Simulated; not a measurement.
# Calculated records

```cif
data_srti
_symmetry_space_group_name_H-M 'Cmcm'
_symmetry_Int_Tables_number 63
_cell_length_a 3.5116
_cell_length_b 16.3804
_cell_length_c 4.5214
_cell_angle_alpha 90.000
_cell_angle_beta 90.000
_cell_angle_gamma 90.000
_cell_volume 260.07
loop_
_atom_site_label
_atom_site_type_symbol
_atom_site_symmetry_multiplicity
_atom_site_Wyckoff_symbol
_atom_site_fract_x
_atom_site_fract_y
_atom_site_fract_z
_atom_site_occupancy
Sr1 Sr 4 c 0.50000 0.65199 0.25000 1
Ti1 Ti 4 c 0.50000 0.97049 0.25000 1
_calc_subject 'A hypothetical structure for SrTi'
_calc_method 'DFT, PBE, plane-wave PAW, files of the set soft_1, scalar-relativistic, no spin, cell and ions relaxed at zero pressure; PAW set soft_1'
_calc_program 'unnamed code'
_calc_settings 'cutoff 420 eV, 6×6×6 k-mesh, Fermi-Dirac occupations, smearing width 0.05 eV, PAW set soft 1'
_calc_cost '1 run, 59 s in all on 4 threads of Arm Neoverse V1, shared host (the runs of this entry)'
_calc_notes 'The runs have no spin, and magnetism wasn’t tested.'
_calc_space_group_relaxed 'Cmcm'
_calc_conventional_cell 'a = 3.512, b = 16.380, c = 4.521 Å; α = 90.0°, β = 90.0°, γ = 90.0°'
_calc_volume_per_atom '32.51 Å³ (guess 30.04)'
```

[Logs are printed without paths, hosts, clocks, repeated set-up lines and the standing remarks that a program may print on its own settings, such as how far it seeks lower states.]

[Hosts, paths, dates, database ids (printed as entryN), source tags and the programs' standing remarks are cut or masked in the printed files.]
